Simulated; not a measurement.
**Simulated STM of Pt(110)-(1x2)-La surface alloy**

What would an STM show on Pt(110)-(1x2)-La surface alloy at several biases?

Calculated with an electronic-structure code; plane-wave DFT, PBE-D3(BJ), built-in PAW, in the first sound run; inputs show where later runs differ.

Report form: the programs' logs are mostly left out.

### Step 1. The starting structure

The cell holds 10 atoms: 9 Pt and 1 La. Cell: a = 7.840 Å, b = 2.772 Å, c = 23.980 Å, α = 90.0°, β = 90.0°, γ = 90.0°. Vacuum lies along c.

### Step 2. Relaxing the slab

The structure is relaxed first, because levels and dipoles at a surface follow the positions of the outer atoms.

input.yaml reads:

```yaml
crystal:
  lattice:
    - [7.84, 0.0, 0.0]
    - [0.0, 2.7718585823, 0.0]
    - [0.0, 0.0, 23.9797171645]
  atoms:
    - { symbol: Pt, position: [0.0, 0.0, 0.3544662325] }
    - { symbol: Pt, position: [0.5, 0.0, 0.3544662325] }
    - { symbol: Pt, position: [0.25, 0.5, 0.4122621307] }
    - { symbol: Pt, position: [0.75, 0.5, 0.4122621307] }
    - { symbol: Pt, position: [0.0, 0.0, 0.4700580288] }
    - { symbol: Pt, position: [0.5, 0.0, 0.4700580288] }
    - { symbol: Pt, position: [0.25, 0.5, 0.527853927] }
    - { symbol: Pt, position: [0.75, 0.5, 0.527853927] }
    - { symbol: Pt, position: [0.0, 0.0, 0.5856498251] }
    - { symbol: La, position: [0.5, 0.0, 0.6455337675] }
kpoints:
  mp_grid: { grid: [4, 10, 1] }
hamiltonian:
  xc: pbe
  dispersion: d3bj
scf:
  occupations: { method: fermi_dirac, width: 0.1 }
  convergence: { dr2_threshold: 1.0e-08 }
efield:
  axis: 3
  dipole_correction: true
  ramp_position: 0.97
  ramp_width: 0.06
relax:
  f_tol: 0.015
  max_steps: 90
  constraints: [{ sites: [0, 1, 2, 3] }]
output:
  write_potential: true
  write_density: true
  volumetric_format: npy
```

Command:

```
dft run input.yaml --threads 4 --pin off --max-ram 6144MiB --backend cpu --events-out ev --progress --plain --runs-dir out
```

Wall time 2.4 min (4 threads of Intel Xeon Platinum 8488C (Sapphire Rapids), shared host); peak memory 1.8 GiB.

Step by step:

```
step  energy less that of the first step (eV)  largest force component (eV/Å)
   1                                   0.0000                          1.9838
   2                                  -0.7332                          2.1272
   3                                  -1.3026                          2.0678
   4                                  -1.7559                          1.6409
   5                                  -2.0144                          0.6605
   6                                  -2.1122                          0.1167
   7                                  -2.1143                          0.1666
   8                                  -2.1170                          0.0116
```

Forces are held to the 4 operations that the run works with; a distortion that breaks them can't arise in this run.

The atoms that moved most (Å):

```
atom      dx     dy      dz  length
La10   0.000  0.000  -1.019   1.019
 Pt7   0.047  0.000   0.140   0.148
 Pt8  -0.047  0.000   0.140   0.148
 Pt6   0.000  0.000   0.103   0.103
 Pt9   0.000  0.000  -0.079   0.079
 Pt5   0.000  0.000  -0.027   0.027
```

Numbers from this step:

```
energy at zero smearing        : -118959.4160 eV
work function, upper face      : 2.752 eV
work function, lower face      : 5.383 eV
dipole along the normal        : 0.3160 e·Å
step between the vacuum levels : -2.631 eV
```

The relaxation took 8 steps and lowered the energy by 2.1 eV; the largest force on the free atoms ends at 0.012 eV/Å.

The work function of the upper face is 2.75 eV.

### Step 3. Band densities for the images

This step: plane-wave DFT, PBE-D3(BJ), built-in PAW; Tersoff-Hamann images.

In the Tersoff-Hamann model the current follows the density of the states between the Fermi level and the bias, at the tip's place. That density is a faint tail, so the mesh is dense, empty bands are added and converged tightly, and narrow windows give the spectrum.

input.yaml reads:

```yaml
crystal:
  lattice:
    - [7.84, 0.0, 0.0]
    - [0.0, 2.7718585823, 0.0]
    - [0.0, 0.0, 23.9797171645]
  atoms:
    - { symbol: Pt, position: [0.0, 0.0, 0.3544662325] }
    - { symbol: Pt, position: [0.5, 0.0, 0.3544662325] }
    - { symbol: Pt, position: [0.25, 0.5, 0.4122621307] }
    - { symbol: Pt, position: [0.75, 0.5, 0.4122621307] }
    - { symbol: Pt, position: [0.0, 0.0, 0.4689324322] }
    - { symbol: Pt, position: [0.5, 0.0, 0.4743567784] }
    - { symbol: Pt, position: [0.256007524, 0.5, 0.5337024714] }
    - { symbol: Pt, position: [0.743992476, 0.5, 0.5337024714] }
    - { symbol: Pt, position: [0.0, 0.0, 0.5823352079] }
    - { symbol: La, position: [0.5, 0.0, 0.6030411607] }
kpoints:
  mp_grid: { grid: [8, 22, 1] }
hamiltonian:
  xc: pbe
  dispersion: d3bj
scf:
  occupations: { method: fermi_dirac, width: 0.05 }
  convergence: { dr2_threshold: 1.0e-09 }
  n_extra_bands: 22
efield:
  axis: 3
  dipole_correction: true
  ramp_position: 0.97
  ramp_width: 0.06
output:
  band_densities:
    - { e_range: [-0.3, 0] }
    - { e_range: [-1.0, 0] }
    - { e_range: [-2.0, 0] }
    - { e_range: [0, 0.3] }
    - { e_range: [0, 1.0] }
    - { e_range: [0, 2.0] }
    - { e_range: [-2.0, -1.8] }
    - { e_range: [-1.8, -1.6] }
    - { e_range: [-1.6, -1.4] }
    - { e_range: [-1.4, -1.2] }
    - { e_range: [-1.2, -1.0] }
    - { e_range: [-1.0, -0.8] }
    - { e_range: [-0.8, -0.6] }
    - { e_range: [-0.6, -0.4] }
    - { e_range: [-0.4, -0.2] }
    - { e_range: [-0.2, 0.0] }
    - { e_range: [0.0, 0.2] }
    - { e_range: [0.2, 0.4] }
    - { e_range: [0.4, 0.6] }
    - { e_range: [0.6, 0.8] }
    - { e_range: [0.8, 1.0] }
    - { e_range: [1.0, 1.2] }
    - { e_range: [1.2, 1.4] }
    - { e_range: [1.4, 1.6] }
    - { e_range: [1.6, 1.8] }
    - { e_range: [1.8, 2.0] }
  band_residual_tolerance: 0.0001
  dos: { projected: true, e_range: [-5, 4] }
  write_potential: true
  write_density: true
  volumetric_format: npy
```

It took 1.8 min on 4 threads; peak memory 3.8 GiB; 7.2 min of CPU time.

This step gave:

```
energy at zero smearing        : -118959.4042 eV
work function, upper face      : 2.721 eV
work function, lower face      : 5.408 eV
dipole along the normal        : 0.3227 e·Å
decay constant at -0.3 V       : 0.7867 Å⁻¹
decay constant at -1 V         : 0.8252 Å⁻¹
decay constant at -2 V         : 0.8632 Å⁻¹
decay constant at +0.3 V       : 0.7920 Å⁻¹
decay constant at +1 V         : 0.6983 Å⁻¹
step between the vacuum levels : -2.687 eV
```

Tip height over the top atom over a1 and a2. Constant current at the density 9.754e-04 e/Å^3, sample bias +0.3 V.

Ten even steps from '0' (1.87 Å) to '9' (3.07 Å):
```
332211113467888876431111223
322211113567888876531111222
222211123567888876532111222
222111123578899887532111122
221110124578899887542101112
111100124678999987642100111
111000124678999987642100011
110000124678999987642100001
000000134689999998643100000
000000135689999998653100000
000000134689999998643100000
110000124678999987642100001
111000124678999987642100011
111100124678999987642100111
221110124578899887542101112
222111123578899887532111122
222211123567888876532111222
322211113567888876531111222
332211113467888876431111223
332211113467788776431111223
```
Columns: a1 from 0 to 0.963; rows upwards: a2 from 0 to 0.95.

Tip height over the top atom over a1 and a2. Constant current at the density 9.603e-05 e/Å^3, sample bias +0.3 V.

Ten even steps from '0' (3.46 Å) to '9' (4.39 Å):
```
000012345788999988754321000
000012345788999988754321000
000012346788999988764321000
000012346788999988764321000
000012346789999998764321000
000012346789999998764321000
000012346789999998764321000
000012356789999998765321000
000012356789999998765321000
000012356789999998765321000
000012356789999998765321000
000012356789999998765321000
000012346789999998764321000
000012346789999998764321000
000012346789999998764321000
000012346788999988764321000
000012346788999988764321000
000012345788999988754321000
000012345788999988754321000
000012345788999988754321000
```
Columns: a1 from 0 to 0.963; rows upwards: a2 from 0 to 0.95.

Tip height over the top atom over a1 and a2. Constant current at the density 7.720e-04 e/Å^3, sample bias -0.3 V.

Ten even steps from '0' (2.26 Å) to '9' (2.80 Å):
```
433211012467899876421011233
333210012467899876421001233
333210012467899876421001233
333210012467899876421001233
332210012467899876421001223
332110012468999986421001123
322100012468999986421000122
222100012468999986421000122
222100002468999986420000122
222100002468999986420000122
222100002468999986420000122
222100012468999986421000122
322100012468999986421000122
332110012468999986421001123
332210012467899876421001223
333210012467899876421001233
333210012467899876421001233
333210012467899876421001233
433211012467899876421011233
433211012467899876421011233
```
Columns: a1 from 0 to 0.963; rows upwards: a2 from 0 to 0.95.

Tip height over the top atom over a1 and a2. Constant current at the density 1.655e-03 e/Å^3, sample bias -2 V.

Ten even steps from '_' (2.31 Å) to '@' (2.79 Å):
```
----::::....__..::--++**########**++--::..__....::::--
----::::..____..::--++**########**++--::..____..::::--
----::::..____..::--++**########**++--::..____..::::--
--::::....____..::==++####%%%%####++==::..____....::::
::::::....____..::==++##%%%%%%%%##++==::..____....::::
::::::..______..::==**##%%@@@@%%##**==::..______..::::
::::....______..::==**##%%@@@@%%##**==::..______....::
::::....______..::==**%%@@@@@@@@%%**==::..______....::
::::....______..::==**%%@@@@@@@@%%**==::..______....::
::::....______..::==**%%@@@@@@@@%%**==::..______....::
::::....______..::==**%%@@@@@@@@%%**==::..______....::
::::....______..::==**%%@@@@@@@@%%**==::..______....::
::::....______..::==**##%%@@@@%%##**==::..______....::
::::::..______..::==**##%%@@@@%%##**==::..______..::::
::::::....____..::==++##%%%%%%%%##++==::..____....::::
--::::....____..::==++####%%%%####++==::..____....::::
----::::..____..::--++**########**++--::..____..::::--
----::::..____..::--++**########**++--::..____..::::--
----::::....__..::--++**########**++--::..__....::::--
------::....__..::--++****####****++--::..__....::----
```
Columns: a1 from 0 to 0.963; rows upwards: a2 from 0 to 0.95.

Density over a1 and a2. Constant height 4 Å over the top atom, sample bias -0.3 V.

Ten even steps from '0' (0.62 × 1e-4 e/Å³) to '9' (1.18 × 1e-4 e/Å³):
```
000001123568999986532110000
000001123568999986532110000
000001123568999986532110000
000001124568999986542110000
000001124568999986542110000
000001124568999986542110000
000001124568999986542110000
000001124578999987542110000
000001124578999987542110000
000001124578999987542110000
000001124578999987542110000
000001124578999987542110000
000001124568999986542110000
000001124568999986542110000
000001124568999986542110000
000001124568999986542110000
000001123568999986532110000
000001123568999986532110000
000001123568999986532110000
000001123568999986532110000
```
Columns: a1 from 0 to 0.963; rows upwards: a2 from 0 to 0.95.

Table of local density of states 4 A over the top atom by energy, zero at the Fermi level; values in e/(Å³ eV):

```
energy (eV)  mean over the cell  over La (atom 10)  over Pt (atom 9)
      -1.90              2.0e-5             3.3e-5            1.4e-5
      -1.70              2.6e-5             4.4e-5            1.5e-5
      -1.50              2.3e-5             2.5e-5            2.0e-5
      -1.30              2.0e-5             1.5e-5            2.5e-5
      -1.10              3.1e-5             3.8e-5            2.6e-5
      -0.90              3.8e-5             5.8e-5            2.3e-5
      -0.70              2.8e-5             4.0e-5            1.4e-5
      -0.50              2.5e-5             2.7e-5            1.9e-5
      -0.30              8.8e-5             1.1e-4            7.1e-5
      -0.10              3.4e-4             4.8e-4            2.6e-4
       0.10              2.4e-4             3.7e-4            1.5e-4
       0.30              3.9e-4             8.1e-4            1.1e-4
       0.50              4.7e-4             9.6e-4            1.3e-4
       0.70             0.00194            0.00449            2.5e-4
       0.90             0.00376            0.00879            4.7e-4
       1.10             0.00243            0.00492            6.2e-4
       1.30             0.00101            0.00162            2.8e-4
       1.50              8.5e-4             8.2e-4            5.4e-4
       1.70             0.00140            0.00251            7.0e-4
       1.90             0.00209            0.00425            7.4e-4
```

States from -1 to 0 eV. Planar mean of the window's density against height over the top atom:

```
height over the top atom (Å)  planar mean of the window's density (e/Å³)
                        1.50                                     0.00557
                        1.75                                     0.00373
                        2.00                                     0.00252
                        2.25                                     0.00171
                        2.50                                     0.00116
                        2.75                                      7.8e-4
                        3.00                                      5.3e-4
                        3.25                                      3.5e-4
                        3.50                                      2.4e-4
                        3.75                                      1.6e-4
                        4.00                                      1.0e-4
                        4.25                                      6.9e-5
                        4.50                                      4.5e-5
                        4.75                                      3.0e-5
                        5.00                                      1.9e-5
                        5.25                                      1.3e-5
                        5.50                                      8.2e-6
                        5.75                                      5.3e-6
                        6.00                                      3.4e-6
                        6.25                                      2.2e-6
                        6.50                                      1.4e-6
                        6.75                                      9.0e-7
                        7.00                                      5.8e-7
                        7.25                                      3.7e-7
```

Projected DOS per atom over height of the atomic layer and energy from the Fermi level. Layers: Pt2 Pt2 Pt2 Pt2 Pt La from below.

Values in states/eV, 22 rows by 6 columns, each cell a mean:
```
0.1 0.1 0.1 0.2 0.3 3.0
0.2 0.2 0.2 0.2 0.1 4.5
0.2 0.2 0.2 0.2 0.2 8.3
0.3 0.3 0.2 0.2 0.2 9.6
0.3 0.3 0.2 0.3 0.2 5.0
0.3 0.3 0.2 0.3 0.2 5.4
0.3 0.3 0.3 0.3 0.3 2.9
0.3 0.3 0.3 0.4 0.3 2.8
0.6 0.6 0.6 0.6 0.6 1.9
2.3 1.9 1.7 0.9 1.5 1.2
2.6 1.7 1.3 0.8 1.4 0.7
2.3 1.4 1.3 1.0 2.1 0.5
2.2 1.3 1.5 1.1 1.9 0.6
2.1 1.3 1.5 1.5 2.2 0.7
2.1 1.4 1.3 1.3 2.4 0.6
1.8 1.4 1.5 1.6 1.8 0.8
1.6 1.2 1.5 1.5 1.5 0.6
1.9 1.8 2.0 2.0 2.4 0.6
1.6 1.5 1.3 2.0 1.2 0.5
1.4 1.9 1.2 2.1 1.4 0.5
1.1 1.8 1.4 1.6 1.4 0.2
0.5 1.4 1.1 1.5 0.9 0.2
```
Columns: height of the atomic layer (Å) from 8.5 to 14.5 (not evenly spaced); rows upwards: energy from the Fermi level (eV) from -4.97 to 3.78.

Band density in the ca plane at fractional y = 0.000, with atoms of Pt and La within 0.2 Å of it.

Ten steps, logarithmic in the rise over the least value, from '0' (0.00 Å⁻³) to '9' (0.28 Å⁻³), each cell a mean:
```
12468899852689997426776654211000000000000000
12356787631468875213576543211000000000000000
01234554210135653101344332210000000000000000
01122321112112321111122221110000000000000000
00111111122211111121111111110000000000000000
00112211122111011121111111110000000000000000
00123332111111111111122222110000000000000000
01245665310124442111234443211000000000000000
01357888730256775211345554311000000000000000
01358999851367886422355555321000000000000000
01357999851367877422455555321000000000000000
01357999841367776312345555321000000000000000
01246777520145554211344543211000000000000000
01134543111112221111223332110000000000000000
00112221112111111111111111110000000000000000
00011111122210011121111111110000000000000000
00112221122211111111111211110000000000000000
01233443111113442111233322110000000000000000
11345676420257764202465443210000000000000000
12467898741579986314676654211000000000000000
12479999962699998426887764311000000000000000
```
Columns run along c (16.0 Å, from fractional 0.26 to 0.93 of the cell), rows up along a (7.8 Å). Atoms in or near the plane, at fractional coordinates: Pt at (0.35, 0.00), Pt at (0.35, 0.50), Pt at (0.47, 0.00), Pt at (0.47, 0.50), Pt at (0.58, 0.00), La at (0.60, 0.50).

Band density in the ca plane at fractional y = 0.000, with atoms of Pt and La within 0.2 Å of it.

Ten steps, logarithmic in the rise over the least value, from '0' (0.0 Å⁻³) to '9' (1.2 Å⁻³), each cell a mean:
```
01257889741478875226888742100000000000000000
01246777630357764115767642100000000000000000
00134554310124542102344432100000000000000000
00112321111111221111122221000000000000000000
00011111122110001121111111000000000000000000
00011111112110001111111110000000000000000000
00122321011111111111111111000000000000000000
01234554310123432101122221100000000000000000
01356888641246764211223332100000000000000000
02368999862367776422233433100000000000000000
02468999962367777432334433100000000000000000
01357889751256765321233333100000000000000000
01245676520134553111122332100000000000000000
00123443101112221111111111000000000000000000
00011211111110011111111110000000000000000000
00011111122110001121111110000000000000000000
00012211112111111111112211000000000000000000
00123433101113332101233321100000000000000000
01235666520246653113556542100000000000000000
01247888731468875226878752100000000000000000
01257899741578886215887642100000000000000000
```
Columns run along c (16.0 Å, from fractional 0.26 to 0.93 of the cell), rows up along a (7.8 Å). Atoms in or near the plane, at fractional coordinates: Pt at (0.35, 0.00), Pt at (0.35, 0.50), Pt at (0.47, 0.00), Pt at (0.47, 0.50), Pt at (0.58, 0.00), La at (0.60, 0.50).

Band density in the ca plane at fractional y = 0.000, with atoms of Pt and La within 0.2 Å of it.

Ten steps, logarithmic in the rise over the least value, from '0' (0.0 Å⁻³) to '9' (1.8 Å⁻³), each cell a mean:
```
01357999852478885347998863210000000000000000
01246888631368874225788753100000000000000000
00134565310245543112455432100000000000000000
00112332111222221111223321100000000000000000
00011111122211111222111111000000000000000000
00011111122211011222211111000000000000000000
00112332111222221112211111000000000000000000
00134565421134543111222222100000000000000000
01246888641257875321223433100000000000000000
01368999862367876432344443100000000000000000
01368999962378887532344433100000000000000000
01357899752257876422233443100000000000000000
01245777521146764211222332100000000000000000
00123444211123332111221221100000000000000000
00011221112211111222211111000000000000000000
00011111122211011222111111000000000000000000
00012221122211111221122221000000000000000000
00123444211134432111344332100000000000000000
01235777521257764114677642100000000000000000
01357899742478885236888753210000000000000000
01358999853578886347999864210000000000000000
```
Columns run along c (16.0 Å, from fractional 0.26 to 0.93 of the cell), rows up along a (7.8 Å). Atoms in or near the plane, at fractional coordinates: Pt at (0.35, 0.00), Pt at (0.35, 0.50), Pt at (0.47, 0.00), Pt at (0.47, 0.50), Pt at (0.58, 0.00), La at (0.60, 0.50).

By hand: a state at energy E under a flat barrier decays with κ = 0.512 √(barrier in eV) Å⁻¹. For the window at +0.3 V the mean barrier is 2.72 − (+0.15) = 2.57 eV, so κ = 0.82 Å⁻¹ for states at the zone centre; the fit gives 0.79 Å⁻¹. It is smaller, as where the barrier has not reached its full height so near the surface.

Over the biases and setpoints the corrugation runs from 0.37 to 2.2 Å.

### Step 4. Varying the input

A run with a changed input: it repeats the earlier run that gave the images with kpoints.mp_grid.grid from [8, 22, 1] to [2, 6, 1]; its output block differs too.

input.yaml, the sections that differ from step 3:

```yaml
kpoints:
  mp_grid: { grid: [2, 6, 1] }
output:
  band_densities: [{ e_range: [-1.0, 0] }, { e_range: [0, 1.0] }]
  write_potential: true
  write_density: true
  volumetric_format: npy
# crystal, hamiltonian, scf, efield: as in step 3
```

Run time: 12 s. Hardware: 4 threads; peak memory 1.6 GiB; 45 s of CPU time.

```
                                    quantity  this run  earlier run  difference
              work function, upper face (eV)     2.765        2.721       0.044
              work function, lower face (eV)     5.358        5.408      -0.050
               dipole along the normal (e·Å)    0.3114       0.3227      -0.011
                decay constant at -1 V (Å⁻¹)    0.8269       0.8252      0.0017
corrugation at -1 V, setpoint from 2.5 Å (Å)    0.6914       0.5621        0.13
                decay constant at +1 V (Å⁻¹)    0.7209       0.6983       0.023
```

What moves beyond 0.01 in its unit (for the dipole 0.5 % and 5e-5 e·Å, for corrugations under 0.1 Å a tenth of their size): corrugation at -1 V, setpoint from 2.5 Å (+0.129 Å), dipole along the normal (-0.0112 e·Å), work function, lower face (-0.0496 eV), work function, upper face (+0.0439 eV) and decay constant at +1 V (+0.0226 Å⁻¹).

The change shows in the results, which are not taken further.

(Part 1 of 2 ends here.)

[Logs are printed without paths, hosts, clocks, repeated set-up lines and the standing remarks that a program may print on its own settings, such as how far it seeks lower states.]

[Hosts, paths, dates, database ids (printed as entryN), source tags and the programs' standing remarks are cut or masked in the printed files.]
